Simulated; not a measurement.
## Charge state −1 of Ge_Ga in GaN (F-43m)

Aim: the structure, spin and electronic states of Ge_Ga in GaN (F-43m) with charge −1. The model is a cell of 54 host atoms with 1 Ga taken out and 1 Ge put in.

Program: an electronic-structure code. Level of theory: plane-wave PAW DFT, r2SCAN; relaxation and single points of a defect supercell at fixed charge in a uniform background. Results are calculated unless marked as measured.

### 1. Starting point

The cell holds 54 atoms: 26 Ga, 27 N and 1 Ge. Its edges and angles: a = 9.542 Å, b = 9.542 Å, c = 9.542 Å, α = 60.0°, β = 60.0°, γ = 60.0°. It derives from GaN (space group F-43m). Nearest the centre at fractional (0.333, 0.667, 0.667): Ge35 at 0.00 Å, N30 at 1.95 Å, N18 at 1.95 Å, N34 at 1.95 Å, N36 at 1.95 Å, Ga33 at 3.18 Å, Ga17 at 3.18 Å, Ga29 at 3.18 Å. The cell carries charge −1.

Structure file:

```xyz
54
Lattice="0.0000 6.7473 6.7473 6.7473 0.0000 6.7473 6.7473 6.7473 0.0000" Properties=species:S:1:pos:R:3 pbc="T T T"
Ga    0.0000    0.0000    0.0000
N     1.1245    1.1245    1.1245
Ga    2.2491    2.2491    0.0000
N     3.3736    3.3736    1.1245
Ga    4.4982    4.4982    0.0000
N     5.6227    5.6227    1.1245
Ga    2.2491    0.0000    2.2491
N     3.3736    1.1245    3.3736
Ga    4.4982    2.2491    2.2491
N     5.6227    3.3736    3.3736
Ga    6.7473    4.4982    2.2491
N     7.8718    5.6227    3.3736
Ga    4.4982    0.0000    4.4982
N     5.6227    1.1245    5.6227
Ga    6.7473    2.2491    4.4982
N     7.8718    3.3736    5.6227
Ga    8.9964    4.4982    4.4982
N    10.1209    5.6227    5.6227
Ga    0.0000    2.2491    2.2491
N     1.1245    3.3736    3.3736
Ga    2.2491    4.4982    2.2491
N     3.3736    5.6227    3.3736
Ga    4.4982    6.7473    2.2491
N     5.6227    7.8718    3.3736
Ga    2.2491    2.2491    4.4982
N     3.3736    3.3736    5.6227
Ga    4.4982    4.4982    4.4982
N     5.6227    5.6227    5.6227
Ga    6.7473    6.7473    4.4982
N     7.8718    7.8718    5.6227
Ga    4.4982    2.2491    6.7473
N     5.6227    3.3736    7.8718
Ga    6.7473    4.4982    6.7473
N     7.8718    5.6227    7.8718
Ge    8.9964    6.7473    6.7473
N    10.1209    7.8718    7.8718
Ga    0.0000    4.4982    4.4982
N     1.1245    5.6227    5.6227
Ga    2.2491    6.7473    4.4982
N     3.3736    7.8718    5.6227
Ga    4.4982    8.9964    4.4982
N     5.6227   10.1209    5.6227
Ga    2.2491    4.4982    6.7473
N     3.3736    5.6227    7.8718
Ga    4.4982    6.7473    6.7473
N     5.6227    7.8718    7.8718
Ga    6.7473    8.9964    6.7473
N     7.8718   10.1209    7.8718
Ga    4.4982    4.4982    8.9964
N     5.6227    5.6227   10.1209
Ga    6.7473    6.7473    8.9964
N     7.8718    7.8718   10.1209
Ga    8.9964    8.9964    8.9964
N    10.1209   10.1209   10.1209
```

The host's dielectric constants go in as inputs: 6.00 for the electrons alone, 10.56 with the ions, computed on the host (DFPT, PBEsol, on the r2SCAN cell), and a cell off the functional's own equilibrium shifts the ionic part.

The cell's shortest repeat is 9.5 Å.

The run is spin-polarised, with the moment locked to 2 μB.

### 2. Relaxation, r2SCAN

Random displacements of about 0.05 Å break the site symmetry at the start, so that the relaxation can reach a distorted minimum if there is one. Forces are taken on a 2×2×2 shifted mesh. The cell holds 1 electron more than the neutral one, with a uniform background that keeps it neutral on the whole. The moment is locked at 2 μB to get this spin state; other moments, where tried, are runs of their own.

The input, qm1_M2.relax/input.yaml:

```yaml
crystal:
  lattice:
    - [0.0, 6.74729083, 6.74729083]
    - [6.74729083, 0.0, 6.74729083]
    - [6.74729083, 6.74729083, 0.0]
  atoms:
    - { symbol: Ga, position: [0.0, 0.0, 0.0] }
    - { symbol: "N", position: [0.08333333, 0.08333333, 0.08333333] }
    - { symbol: Ga, position: [0.0, 0.0, 0.33333333] }
    - { symbol: "N", position: [0.08333333, 0.08333333, 0.41666667] }
    - { symbol: Ga, position: [0.0, 0.0, 0.66666667] }
    - { symbol: "N", position: [0.08333333, 0.08333333, 0.75] }
    - { symbol: Ga, position: [0.0, 0.33333333, 0.0] }
    - { symbol: "N", position: [0.08333333, 0.41666667, 0.08333333] }
    - { symbol: Ga, position: [0.0, 0.33333333, 0.33333333] }
    - { symbol: "N", position: [0.08333333, 0.41666667, 0.41666667] }
    - { symbol: Ga, position: [0.0, 0.33333333, 0.66666667] }
    - { symbol: "N", position: [0.08333333, 0.41666667, 0.75] }
    - { symbol: Ga, position: [0.0, 0.66666667, 0.0] }
    - { symbol: "N", position: [0.08333333, 0.75, 0.08333333] }
    - { symbol: Ga, position: [0.0, 0.66666667, 0.33333333] }
    - { symbol: "N", position: [0.08333333, 0.75, 0.41666667] }
    - { symbol: Ga, position: [0.0, 0.66666667, 0.66666667] }
    - { symbol: "N", position: [0.08333333, 0.75, 0.75] }
    - { symbol: Ga, position: [0.33333333, 0.0, 0.0] }
    - { symbol: "N", position: [0.41666667, 0.08333333, 0.08333333] }
    - { symbol: Ga, position: [0.33333333, 0.0, 0.33333333] }
    - { symbol: "N", position: [0.41666667, 0.08333333, 0.41666667] }
    - { symbol: Ga, position: [0.33333333, 0.0, 0.66666667] }
    - { symbol: "N", position: [0.41666667, 0.08333333, 0.75] }
    - { symbol: Ga, position: [0.33333333, 0.33333333, 0.0] }
    - { symbol: "N", position: [0.41666667, 0.41666667, 0.08333333] }
    - { symbol: Ga, position: [0.33333333, 0.33333333, 0.33333333] }
    - { symbol: "N", position: [0.41666667, 0.41666667, 0.41666667] }
    - { symbol: Ga, position: [0.33333333, 0.33333333, 0.66666667] }
    - { symbol: "N", position: [0.41666667, 0.41666667, 0.75] }
    - { symbol: Ga, position: [0.33333333, 0.66666667, 0.0] }
    - { symbol: "N", position: [0.41666667, 0.75, 0.08333333] }
    - { symbol: Ga, position: [0.33333333, 0.66666667, 0.33333333] }
    - { symbol: "N", position: [0.41666667, 0.75, 0.41666667] }
    - { symbol: Ge, position: [0.33333333, 0.66666667, 0.66666667] }
    - { symbol: "N", position: [0.41666667, 0.75, 0.75] }
    - { symbol: Ga, position: [0.66666667, 0.0, 0.0] }
    - { symbol: "N", position: [0.75, 0.08333333, 0.08333333] }
    - { symbol: Ga, position: [0.66666667, 0.0, 0.33333333] }
    - { symbol: "N", position: [0.75, 0.08333333, 0.41666667] }
    - { symbol: Ga, position: [0.66666667, 0.0, 0.66666667] }
    - { symbol: "N", position: [0.75, 0.08333333, 0.75] }
    - { symbol: Ga, position: [0.66666667, 0.33333333, 0.0] }
    - { symbol: "N", position: [0.75, 0.41666667, 0.08333333] }
    - { symbol: Ga, position: [0.66666667, 0.33333333, 0.33333333] }
    - { symbol: "N", position: [0.75, 0.41666667, 0.41666667] }
    - { symbol: Ga, position: [0.66666667, 0.33333333, 0.66666667] }
    - { symbol: "N", position: [0.75, 0.41666667, 0.75] }
    - { symbol: Ga, position: [0.66666667, 0.66666667, 0.0] }
    - { symbol: "N", position: [0.75, 0.75, 0.08333333] }
    - { symbol: Ga, position: [0.66666667, 0.66666667, 0.33333333] }
    - { symbol: "N", position: [0.75, 0.75, 0.41666667] }
    - { symbol: Ga, position: [0.66666667, 0.66666667, 0.66666667] }
    - { symbol: "N", position: [0.75, 0.75, 0.75] }
  host:
    repeats: [3, 3, 3]
    atoms:
      - { symbol: Ga, position: [0.0, 0.0, 0.0] }
      - { symbol: "N", position: [0.25, 0.25, 0.25] }
total_charge: -1
basis:
  ecutwfc: 500
  xc_grid: 2
hamiltonian:
  xc: r2scan
  pseudopotentials: { kind: paw, paw: { folder: soft_1 } }
kpoints:
  mp_grid: { grid: [2, 2, 2], shift: [0.5, 0.5, 0.5] }
magnetization:
  spin_polarized: true
  initial_magnetization: 2
  spin_locking: { lock_magnetization: hard }
scf:
  occupations: { method: fixed }
  max_iter: 100
output:
  forces: true
  charged_corrections:
    epsilon: 6.0
    static_epsilon: 10.56
    defect_position: [0.333333, 0.666667, 0.666667]
relax:
  f_tol: 0.02
  max_steps: 80
  random_displacement: { amplitude: 0.05, seed: 7187 }
checkpoint:
  write: "../qm1_M2.relax.run"
  compress: false
  write_wavefunctions: true
  write_every: 100000
```

Run with:

```
$ dft run input.yaml --threads 4 --pin off --max-ram 15073MiB --backend cpu --events-out ev --progress --plain --runs-dir out
```

Numbers of over 12 decimals in the logs are rounded to 6 here.

Output:

```text
[... repeated set-up lines and file paths are left out, and long positions are rounded to six places ...]
Warning: This run holds its total moment fixed (magnetization.spin_locking.lock_magnetization: hard) and mixes its density by anderson or broyden (scf.mixing.algorithm, typed or taken by auto). [...]
Engine: dft, aarch64-unknown-linux-gnu
Pseudopotentials: kind: paw
Pseudopotential: Ga, paw, valence charge 13, recommended cutoff 500 eV (meta_gga), soft_1/Ga.paw
Pseudopotential: N, paw, valence charge 5, recommended cutoff 500 eV (meta_gga), soft_1/N.paw
Pseudopotential: Ge, paw, valence charge 14, recommended cutoff 500 eV (meta_gga), soft_1/Ge.paw
Functional definition: r2SCAN
  parameter k0 = 0.174
  parameter k1 = 0.065
  parameter a1 = 4.9479
  exchange = r2scan_x(k0 = k0, k1 = k1, a1 = a1)
  correlation = r2scan_c
Crystal: 54 atoms, lattice volume = 614.353 Å³
Basis set: ecut = 500 eV, 15593 PW (Γ), exchange–correlation on 144×144×144 points (8 copies of the dense FFT grid, shifted against one another)
Bands: 299, of which v1, the nominal top of the filled ones, is band 244 counted from 1 (243 counted from 0)
Symmetry: 1 space group operations
k-points: 4 of 8 (time reversal used)
Non-local potential: Ga, projectors of the file, l = 0: 2, l = 1: 2, l = 2: 3, l = 3: 1
Non-local potential: N, projectors of the file, l = 0: 2, l = 1: 2, l = 2: 1
Non-local potential: Ge, projectors of the file, l = 0: 2, l = 1: 2, l = 2: 3, l = 3: 1
PAW form: soft (Blöchl's): semilocal exchange-correlation on the pseudo side does not see the compensation charge
PAW frozen core: Ga, regenerated for the run's functional (the file was generated under x = pbe(κ = 0.804, μ = 0.219515), c = pbe(β = 0.066725))
PAW frozen core: N, regenerated for the run's functional (the file was generated under x = pbe(κ = 0.804, μ = 0.219515), c = pbe(β = 0.066725))
PAW frozen core: Ge, regenerated for the run's functional (the file was generated under x = pbe(κ = 0.804, μ = 0.219515), c = pbe(β = 0.066725))
PAW one-centre angular grid: Ga, 590 points (default); XC on 160 Gauss nodes
PAW one-centre angular grid: N, 302 points (default); XC on 160 Gauss nodes
PAW one-centre angular grid: Ge, 590 points (default); XC on 160 Gauss nodes
Initial density: superposition of atomic densities (chi_scale 0.1, normalization cell, long waves kept (reshape's long-wave potential 0.09 eV rms))
Starting moments: Σ|m| = 2 μB on 54 of 54 sites
Initial wavefunctions: pseudopotential atomic-orbital guess
Functional: x = r2scan, c = r2scan; τ floored in thin density (d = 2e-4 eV/Å³)
SCF iter   1: F=—  HF=-113268.993939 eV  |F-HF|=—  |Δ(HF+E_count)|=         —  Δρ=5.70e-2 (↑5.29e-2 ↓5.70e-2)  dr2=6.62e1  dr2_τ=1.98e0  dr2_m=1.03e-1  M=2.000 μB ∫|m|=2.074 μB  β_m=1.20  ethr=3.10e-3  ⟨swp⟩=4.2  Hψ=8226  notcnv=0  defer=398
preconditioner: auto → Resta (q_TF=auto, 2.626 Å⁻¹)  ε∞=4.4  [insulator: Δε(μ)=0.203 eV  Ē_g=17.922 eV  n_scr=168 (ndim 8)  ℏωp=33.1 eV  f_vac=0.000  ε∞_Penn≈4.4]
spin=Collinear: Resta preconditioning applied to the charge; magnetization (m = ρ↑ − ρ↓) channel mixes plain (no charge-response kernel on spin).
SCF iter   2: F=—  HF=-113258.577216 eV  |F-HF|=—  |Δ(HF+E_count)|=    1.04e1  Δρ=3.50e-2 (↑3.50e-2 ↓3.41e-2)  dr2=2.27e1  dr2_τ=9.94e-2  dr2_m=6.30e-3  M=2.000 μB ∫|m|=2.115 μB  β_m=1.20  ethr=3.10e-3  ⟨swp⟩=2.0  Hψ=3895  notcnv=0  defer=402  κ⁻¹=1.0e0(r=1)
SCF iter   3: F=—  HF=-113257.191223 eV  |F-HF|=—  |Δ(HF+E_count)|=    1.39e0  Δρ=1.71e-2 (↑1.65e-2 ↓1.71e-2)  dr2=3.55e0  dr2_τ=2.23e-2  dr2_m=5.76e-3  M=2.000 μB ∫|m|=2.079 μB  β_m=1.20  ethr=3.10e-3  ⟨swp⟩=2.5  Hψ=3924  notcnv=0  defer=416  κ⁻¹=7.6e-2(r=2)
SCF iter   4: F=—  HF=-113257.305639 eV  |F-HF|=—  |Δ(HF+E_count)|=   1.14e-1  Δρ=9.84e-3 (↑9.84e-3 ↓9.54e-3)  dr2=1.20e0  dr2_τ=1.15e-2  dr2_m=6.58e-4  M=2.000 μB ∫|m|=2.066 μB  β_m=1.20  ethr=7.27e-4  ⟨swp⟩=2.0  Hψ=2644  notcnv=0  defer=418  κ⁻¹=1.0e-2(r=3)
SCF iter   5: F=—  HF=-113257.258178 eV  |F-HF|=—  |Δ(HF+E_count)|=   4.75e-2  Δρ=2.14e-3 (↑2.14e-3 ↓1.84e-3)  dr2=5.44e-2  dr2_τ=5.81e-4  dr2_m=1.63e-3  M=2.000 μB ∫|m|=2.072 μB  β_m=1.20  ethr=2.45e-4  ⟨swp⟩=2.5  Hψ=2990  notcnv=0  defer=423  κ⁻¹=6.4e-4(r=4)
SCF iter   6: F=—  HF=-113257.284698 eV  |F-HF|=—  |Δ(HF+E_count)|=   2.65e-2  Δρ=1.60e-3 (↑1.38e-3 ↓1.60e-3)  dr2=2.55e-2  dr2_τ=1.74e-4  dr2_m=2.15e-4  M=2.000 μB ∫|m|=2.073 μB  β_m=1.20  ethr=1.11e-5  ⟨swp⟩=2.6  Hψ=3969  notcnv=0  defer=424  κ⁻¹=3.0e-4(r=5)
SCF iter   7: F=—  HF=-113257.305040 eV  |F-HF|=—  |Δ(HF+E_count)|=   2.03e-2  Δρ=7.60e-4 (↑7.60e-4 ↓6.83e-4)  dr2=5.43e-3  dr2_τ=4.02e-5  dr2_m=1.61e-4  M=2.000 μB ∫|m|=2.072 μB  β_m=1.20  ethr=5.22e-6  ⟨swp⟩=2.4  Hψ=3967  notcnv=0  defer=424  κ⁻¹=6.1e-5(r=6)
SCF iter   8: F=—  HF=-113257.308085 eV  |F-HF|=—  |Δ(HF+E_count)|=   3.04e-3  Δρ=3.23e-4 (↑2.99e-4 ↓3.23e-4)  dr2=1.35e-3  dr2_τ=8.66e-6  dr2_m=1.82e-5  M=2.000 μB ∫|m|=2.071 μB  β_m=1.20  ethr=1.11e-6  ⟨swp⟩=2.0  Hψ=4328  notcnv=0  defer=424  κ⁻¹=2.6e-5(r=7)
SCF iter   9: F=—  HF=-113257.308036 eV  |F-HF|=—  |Δ(HF+E_count)|=   4.85e-5  Δρ=9.61e-5 (↑9.61e-5 ↓9.58e-5)  dr2=1.22e-4  dr2_τ=1.39e-6  dr2_m=2.23e-6  M=2.000 μB ∫|m|=2.071 μB  β_m=1.20  ethr=2.76e-7  ⟨swp⟩=2.0  Hψ=3963  notcnv=0  defer=424  κ⁻¹=3.4e-6(r=8)
[...]
relax step   6: F+E_penalty+E_count = -113258.61552104 eV  Δ(F+E_penalty+E_count) = -2.687e-3 eV  max|allowed force component| = 3.337e-2 eV/Å  Δτ_max = 0.0174 Å  (10 SCF iters, accepted)
[...]
relax step   7: F+E_penalty+E_count = -113258.61604188 eV  Δ(F+E_penalty+E_count) = -5.208e-4 eV  max|allowed force component| = 1.546e-2 eV/Å  Δτ_max = 0.0034 Å  (8 SCF iters, accepted)
NSCF: frozen V_eff on 4 k-points
the band table was solved once a step of the walk had ended and its energy, with any forces and stress, was formed, with the checks that follow a solve (9264 applications of the Hamiltonian). They found nothing against the state; [...]
iter 1 solved again at ethr=1.73e-12 eV; its pass at ethr=3.10e-3 eV (dr2=8.44e-9 eV) is discarded
SCF iter   1: F=—  HF=-113258.616042 eV  |F-HF|=—  |Δ(HF+E_count)|=         —  Δρ=7.72e-7 (↑7.72e-7 ↓6.57e-7)  dr2=8.42e-9  dr2_τ=6.47e-11  dr2_m=1.86e-10  M=2.000 μB ∫|m|=2.095 μB  β_m=1.20  ethr=1.73e-12  ⟨swp⟩=2.0  Hψ=8262  notcnv=0
SCF iter   2: F=-113258.616042 eV  HF=-113258.616042 eV  |F-HF|=1.09e-8  |Δ(HF+E_count)|=   1.13e-8  Δρ=5.66e-7 (↑5.66e-7 ↓5.61e-7)  dr2=5.29e-9  dr2_τ=2.92e-11  dr2_m=1.71e-11  M=2.000 μB ∫|m|=2.095 μB  ethr=1.73e-12  ⟨swp⟩=2.0  Hψ=4376  notcnv=0
SCF 8 converged in 2 iterations: F = -113258.616042 eV  dr2 = 5.29e-9
NSCF: frozen V_eff on 4 k-points
the band table was solved once a step of the walk had ended and its energy, with any forces and stress, was formed, with the checks that follow a solve (7143 applications of the Hamiltonian). They found nothing against the state; [...]
SCF converged after 2 iterations
Stability not checked: this state was not tested for a lower state beside it, because the mixer in use, unlike msr1, does not test its closes by its own steps (another_mixer; see scf.mixing.algorithm and scf.lower_state_search)
Magnetization: 2.0000 μB (245.0000 up, 243.0000 down)
Absolute magnetization: 2.0629 μB (∫|ρ↑−ρ↓|, with the PAW one-centre terms)
Spin contamination: 0.0039 ħ² per cell (⟨S²⟩ above its minimum at these occupations)
Per-site moments (μB) at R_I (Å): [(0.00302576, 0.802976), (0.017161, 0.801702), (0.00344699, 0.800295), [... 51 left out ...]
Free energy (F): -113258.616042 eV
Harris-Foulkes:  -113258.616042 eV  (|F-HF|=1.09e-8)
Internal energy: -113258.616042 eV  (E = F + TS)
E sigma→0 (E₀):  -113258.616042 eV
Fermi energy:    12.779789 (↑ 13.299685, ↓ 9.412567) eV
--- Per-component energies (eV) ---
  E_band       = -484.710838
  E_kinetic    = 6494.370700
  E_local      = -38786.504905  (includes V_loc(G=0)·N_el)
  E_nonlocal   = -1119.796899
  E_hartree    = 24305.061470
  E_xc         = -3149.149492
  E_vxc        = -3810.415967  (∫ρ·V_xc dr)
  E_paw        = -57834.560646  (= ΣΔE_a)
  E_vpaw       = -12080.796661  (= ΣTr[D̂ρ^β])
  E_aug_tail   = 0.000469  (compensation charges beyond the density's cutoff)
  E_vtau       = 208.309010  (kinetic-family band-sum trace: ∫τ·v_τ [+ j·A + Jᵃ·Aᵃ] dr)
  E_ewald      = -43149.173031
  E_core_change = -18.863709  (= ΣΔE_core)
  E_smearing   = -0.000000  (= −TS)
  E_closure    = 0.000000  (closes the sum)
  E_deformation_potential = -18.115928  (in the stress; not in F)
  Σ components = -113258.616042   (vs F -113258.616042, Δ=0.00e0)
--- Forces (eV/Å), atoms counted from 1 ---
  atom   1  Ga    -0.00052059    -0.00064498     0.00179411
  atom   2  N     -0.00009616    -0.00166420    -0.00106130
  [... 14 atoms left out ...]
  atom  17  Ga     0.00401135     0.00104402     0.00025709
  atom  18  N     -0.00587256     0.00123278     0.00286166
  [... 6 atoms left out ...]
  atom  25  Ga    -0.00345673     0.00222685    -0.00491370
  [... 3 atoms left out ...]
  atom  29  Ga    -0.00068115     0.00366572    -0.00052942
  atom  30  N      0.00252258    -0.00246196     0.00710270
  [... 2 atoms left out ...]
  atom  33  Ga    -0.00113763     0.00034834     0.00273676
  atom  34  N      0.00501318     0.00309974    -0.00224782
  atom  35  Ge     0.00501234    -0.00198728    -0.00540705
  atom  36  N     -0.01546344    -0.00188855    -0.00245035
  [... 10 atoms left out ...]
  atom  47  Ga    -0.00465624     0.00374222    -0.00429514
  [... 7 atoms left out ...]
  max |Σ_I F_I| component: 1.72e-3 eV/Å
--- Charged-cell corrections in eV (Makov–Payne, q = -1.000 e, ε = 10.560) ---
  F (periodic)     = -113258.616042  (uncorrected; the corrections below are reported, never added to it)
  E_corr1          = +0.231646  (monopole, q²α_M/2εL)
  F Makov-Payne    = -113258.384396  (F + E_corr1; no measured alignment; for a localised charge, not one spread in a band: unchecked)
  no potential alignment in this run, which stands beside a crystal: run the host's input off dft write-host-input, and read the two finished runs by dft place-levels (neither reads a slab, a wire or a sheet, whose cell leaves a vacuum)
--- Band table (eV; the first three rows and the last of 8) ---
  k-point 0 ↑: bands = ["-14.8702", "-14.8702", "-14.8543", "-14.7684", [... 291 left out ...] "18.9220", "19.6330", "19.7248", "19.7257"]
  k-point 1 ↑: bands = ["-14.8702", "-14.8702", "-14.8543", "-14.7684", [... 291 left out ...] "18.9753", "19.1239", "19.4032", "19.4963"]
  [... further k-points left out ...]
--- Relaxed structure (7 steps of the walk, 7 accepted, 0 SCFs on fresh bases) ---
  F+E_penalty+E_count = -113258.61604188 eV   max|allowed force component| = 1.546e-2 eV/Å
  atoms:
    - { symbol: Ga, position: [0.000258, -0.000145, 0.000165] }
    - { symbol: N, position: [0.083161, 0.083327, 0.083640] }
    [... 14 atoms left out ...]
    - { symbol: Ga, position: [0.002892, 0.665290, 0.665583] }
    - { symbol: N, position: [0.078100, 0.754615, 0.754937] }
    [... 6 atoms left out ...]
    - { symbol: Ga, position: [0.333803, 0.330839, 0.004185] }
    [... 3 atoms left out ...]
    - { symbol: Ga, position: [0.332316, 0.335845, 0.665585] }
    - { symbol: N, position: [0.421651, 0.411011, 0.754943] }
    [... 2 atoms left out ...]
    - { symbol: Ga, position: [0.332327, 0.665310, 0.336119] }
    - { symbol: N, position: [0.421706, 0.754614, 0.411298] }
    - { symbol: Ge, position: [0.325258, 0.658155, 0.658424] }
    - { symbol: N, position: [0.409957, 0.743049, 0.743319] }
    [... 10 atoms left out ...]
    - { symbol: Ga, position: [0.670915, 0.330831, 0.667061] }
    [... 7 atoms left out ...]
```

The job ended after 17 min (4 threads of Arm Neoverse V1, shared host; peak memory 6.2 GiB).

Step by step:

| step | energy less that of the first step (eV) | largest force component (eV/Å) |
| --- | --- | --- |
| 1 | 0.0000 | 1.5170 |
| 2 | -0.8937 | 0.8422 |
| 3 | -1.2023 | 0.7553 |
| 4 | -1.2938 | 0.1828 |
| 5 | -1.3046 | 0.0773 |
| 6 | -1.3072 | 0.0334 |
| 7 | -1.3078 | 0.0155 |

The atoms that moved most (Å, from the sites as typed, ahead of the random displacement, the mean shift of all atoms taken out):

| atom | dx | dy | dz | length |
| --- | --- | --- | --- | --- |
| Ge35 | -0.109 | -0.109 | -0.109 | 0.189 |
| N36 | -0.088 | -0.089 | -0.089 | 0.154 |
| N34 | -0.001 | -0.001 | 0.068 | 0.068 |
| N30 | -0.001 | 0.068 | -0.001 | 0.068 |
| N18 | 0.068 | -0.001 | -0.001 | 0.068 |
| Ga51 | -0.011 | 0.015 | 0.033 | 0.038 |
| Ga25 | 0.015 | 0.033 | -0.010 | 0.038 |
| Ga13 | 0.033 | 0.015 | -0.010 | 0.038 |

The largest force component ends at 0.0155 eV/Å, within the tolerance of 0.02 eV/Å. The energy fell by 1.31 eV, counted from the randomly displaced start.

Neighbours of Ge35 at the end:

| atom | distance (Å) |
| --- | --- |
| N34 | 1.939 |
| N30 | 1.940 |
| N18 | 1.940 |
| N36 | 1.983 |
| Ga33 | 3.009 |
| Ga29 | 3.009 |
| Ga17 | 3.009 |
| Ga47 | 3.218 |
| Ga51 | 3.218 |
| Ga21 | 3.218 |
| Ga25 | 3.218 |
| Ga5 | 3.218 |
| Ga13 | 3.218 |

[end of part 1 of 2]

[Logs are printed without paths, hosts, clocks, repeated set-up lines and the standing remarks that a program may print on its own settings, such as how far it seeks lower states.]

[Hosts, paths, dates, database ids (printed as entryN), source tags and the programs' standing remarks are cut or masked in the printed files.]

[A defect's name tells the site on which it was built; relaxed atoms can leave that site.]

[For some hosts the program warned that the k-mesh of the response run may be too coarse for force constants and the static dielectric constant; such warnings are not shown here.]
